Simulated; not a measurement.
## Band gap of GaN (honeycomb multilayer) from density functionals to GW

Wanted: a ladder of band gaps for GaN (honeycomb multilayer), cheapest first.

Program: an electronic-structure code. Level of theory: density functionals, hybrids and G0W0, plane waves, PAW. Results are calculated unless marked as measured.

Report form: the programs' logs are mostly left out.

## Step 1: Starting point

The cell holds 6 atoms: 3 Ga and 3 N. Cell: a = 3.278 Å, b = 3.278 Å, c = 32.900 Å, α = 90.0°, β = 90.0°, γ = 120.0°. Regions: layer 1 (GaN-hc), 2 atoms (1 Ga and 1 N); layer 2 (GaN-hc), 2 atoms (1 Ga and 1 N); layer 3 (GaN-hc), 2 atoms (1 Ga and 1 N). Vacuum lies along c.

The structure was relaxed with PBE-D3(BJ). The runs that relaxed it are not among those shown. The Coulomb interaction is cut off across the vacuum.

## Step 2: PBE on the 6×6×1 mesh

The cheap functional maps the bands first; the places of the edges decide which points the dearer methods must see.

This step: DFT, PBE, plane waves, PAW; PAW set soft_1.

Contents of input.yaml:

```yaml
crystal:
  lattice:
    - [3.2778388003, 0.0, 0.0]
    - [-1.6389194002, 2.8386916706, 0.0]
    - [0.0, 0.0, 32.9]
  atoms:
    - { symbol: Ga, position: [0.3333333333, 0.6666666667, 0.4276358944] }
    - { symbol: "N", position: [0.6666666667, 0.3333333333, 0.4261069584] }
    - { symbol: Ga, position: [0.6666666667, 0.3333333333, 0.5] }
    - { symbol: "N", position: [0.3333333333, 0.6666666667, 0.5] }
    - { symbol: Ga, position: [0.3333333333, 0.6666666667, 0.5723641056] }
    - { symbol: "N", position: [0.6666666667, 0.3333333333, 0.5738930416] }
  periodic: [true, true, false]
kpoints:
  mp_grid: { grid: [6, 6, 1] }
  band_path:
    path:
      - [0, 0, 0]
      - [0.5, 0, 0]
      - [0.3333333333333, 0.3333333333333, 0]
      - [0, 0, 0]
    npoints: 10
hamiltonian:
  xc: pbe
  pseudopotentials: { kind: paw, paw: { folder: soft_1 } }
scf:
  occupations: { method: fermi_dirac, width: 0.02 }
  n_extra_bands: 6
output:
  eigenvalues: true
  write_density: true
  write_potential: true
  elf: true
  volumetric_format: npy
```

Run with:

```bash
> dft run input.yaml --threads 4 --pin off --max-ram 17510MiB --backend cpu --events-out ev --progress --plain --runs-dir out
```

Run time: 5.2 s. Hardware: 4 threads of Arm Neoverse V2, shared host; peak memory 0.61 GiB; 20 s of CPU time.

Numbers from this step:

```
filled bands                    : 27
gap                             : 1.898 eV
valence top at                  : k = (0.133, 0.133, 0.000)
conduction bottom at            : Γ
least direct gap                : 2.333 eV
cell height                     : 32.9 Å
thickness between outer atoms   : 4.862 Å
ionisation potential (top face) : 5.248 eV
electron affinity (top face)    : 3.350 eV
```

The gap is indirect, with the least direct gap 0.44 eV higher.

## Step 3: PBE+SOC on the 6×6×1 mesh

The many-body steps leave out spin-orbit coupling, so its effect is taken from a two-component run, with twice the bands.

This step: DFT, PBE with spin-orbit coupling, plane waves, PAW; PAW set soft_1.

input.yaml, the sections that differ from step 2:

```yaml
kpoints:
  mp_grid: { grid: [6, 6, 1] }
  band_path:
    path:
      - [0.0, 0.0, 0.0]
      - [0.5, 0.0, 0.0]
      - [0.3333333333, 0.3333333333, 0.0]
      - [0.1333333333, 0.1333333333, 0.0]
    npoints: 1
hamiltonian:
  xc: pbe
  pseudopotentials: { kind: paw_fr, paw: { folder: soft_1 } }
scf:
  occupations: { method: fixed }
  n_extra_bands: 12
magnetization:
  noncollinear: true
  spin_orbit: true
# crystal, output: as in step 2
```

It took 25 s on 4 threads; peak memory 1.8 GiB.

This step gave:

```yaml
gap: 1.897 eV
valence_top_at: k = (0.133, 0.133, 0.000)
conduction_bottom_at: Γ
least_direct_gap: 2.330 eV
cell_height: 32.9 Å
thickness_between_outer_atoms: 4.862 Å
ionisation_potential_top_face: 5.246 eV
electron_affinity_top_face: 3.350 eV
```

The gap is that of PBE.

## Step 4: HSE06 on the 6×6×1 mesh

HSE06 mixes in a quarter of exact exchange at short range. Exchange couples all pairs of k points, which makes a full band path dear, so levels are read on the mesh and at chosen points.

This step: DFT, HSE06, plane waves, PAW; PAW set soft_1.

Changes to input.yaml since step 3:

```diff
@@ -23,15 +23,8 @@
 hamiltonian:
-  xc: pbe
-  pseudopotentials: { kind: paw_fr, paw: { folder: soft_1 } }
+  xc: hse06
+  pseudopotentials: { kind: paw, paw: { folder: soft_1 } }
 scf:
   occupations: { method: fixed }
-  n_extra_bands: 12
-magnetization:
-  noncollinear: true
-  spin_orbit: true
+  n_extra_bands: 6
 output:
   eigenvalues: true
-  write_density: true
-  write_potential: true
-  elf: true
-  volumetric_format: npy
```

Run time: 63 s. Hardware: 4 threads; peak memory 3.9 GiB.

This step gave:

```
gap                             : 3.129 eV
valence top at                  : k = (0.133, 0.133, 0.000)
conduction bottom at            : Γ
least direct gap                : 3.566 eV
ionisation potential (top face) : 5.905 eV
electron affinity (top face)    : 2.776 eV
```

The gap stands +1.23 eV against PBE.

## Step 5: G0W0@PBE, 6×6×1 mesh, 364 empty bands, screening to 65 eV, PAW set soft_1 files

Now the one-shot GW correction: screening in the RPA, then the self-energy of the levels asked for. This step takes PAW set soft_1 files.

This step: G0W0 on PBE, plane waves, PAW; PAW set soft_1.

Changes to input.yaml since step 4:

```diff
@@ -15,11 +15,4 @@
   mp_grid: { grid: [6, 6, 1] }
-  band_path:
-    path:
-      - [0.0, 0.0, 0.0]
-      - [0.5, 0.0, 0.0]
-      - [0.3333333333, 0.3333333333, 0.0]
-      - [0.1333333333, 0.1333333333, 0.0]
-    npoints: 1
 hamiltonian:
-  xc: hse06
+  xc: pbe
   pseudopotentials: { kind: paw, paw: { folder: soft_1 } }
@@ -27,4 +20,8 @@
   occupations: { method: fixed }
-  n_extra_bands: 6
-output:
-  eigenvalues: true
+  convergence: { dr2_threshold: 1.0e-10 }
+gw:
+  n_empty_bands: 364
+  ecut_chi: 65.0
+  qp_bands: [v2, c2]
+  qp_kpoints: band_edges
+  screening: { model: contour_deformation }
```

Wall time 2.4 min (4 threads); peak memory 3.4 GiB; 9 min of CPU time.

Numbers from this step:

| Quantity | Value |
| --- | --- |
| bands summed | 391 |
| plane waves in the screening matrix | 367 |
| G0W0 gap on the mesh | 3.265 eV |
| k of the valence top | 0.1667, 0.1667, 0 |
| k of the conduction bottom | 0, 0, 0 |
| starting gap on the mesh | 1.913 eV |
| least direct G0W0 gap on the computed points | 3.781 eV |

The gap on the mesh goes from 1.91 eV to 3.27 eV, a correction of +1.35 eV. Between the two edge states, bare exchange in place of the xc potential would open the gap by 7.63 eV, and correlation takes back 6.28 eV.

## Step 6: Gap and cost by level

Times are wall times on 4 threads of Arm Neoverse V2, shared host, good to a factor of about two. G0W0 rows are gaps on the mesh, lowered by the amount that the mesh misses the start's edges, a rough step that assumes the same correction there, and left as they are where G0W0 moved an edge. Each GW time includes its own self-consistent start, and the row with a band path holds that path's cost.

| level | mesh | empty bands, cutoff | gap (eV) | least direct gap (eV) | time |
| --- | --- | --- | --- | --- | --- |
| PBE | 6×6×1 | - | 1.90 | 2.33 | 5.2 s |
| PBE+SOC | 6×6×1 | - | 1.90 | 2.33 | 25 s |
| HSE06 | 6×6×1 | - | 3.13 | 3.57 | 63 s |
| G0W0@PBE | 6×6×1 | 364, 65 eV | 3.25 | - | 2.4 min |

## Step 7: Outcome

```yaml
pbe: 1.90 eV
pbe_soc: 1.90 eV
hse06: 3.13 eV
g0w0_pbe: 3.25 eV (391 bands)
how_g0w0_is_read: gap on the mesh, lowered by the amount that the mesh misses the start's edges, a rough step that assumes the same correction there
known_limits: not at the basis limit; coarse mesh for a sheet; no spin-orbit coupling
```

The lowest rung within 0.25 eV of G0W0@PBE is HSE06 (3.13 eV). Of the functionals, HSE06 lies nearest G0W0@PBE (−0.12 eV), at 0.44 times its time. Spin-orbit coupling changes the PBE gap by −0.001 eV; only rows marked SOC hold it. Bands and cutoff are finite, so the gap is not at the basis limit. The miss can reach some tenths of an eV and take either sign; the mesh is an error of its own. The mesh in the plane is coarse for a sheet; gap and any exciton binding can still move on denser ones.

[Paths, hosts, dates, memory and timing lines, banners, echoed tables and standing remarks are left out of the program output.]

[Logs are printed without paths, hosts, clocks, repeated set-up lines and the standing remarks that a program may print on its own settings, such as how far it seeks lower states.]

[Runs of the session that timed out or met a known fault of the program may be left out.]

[Cells called generated may have been cut or substituted from an entry of the Crystallography Open Database or the Materials Project.]

[Hosts, paths, dates, database ids (printed as entryN), source tags and the programs' standing remarks are cut or masked in the printed files.]
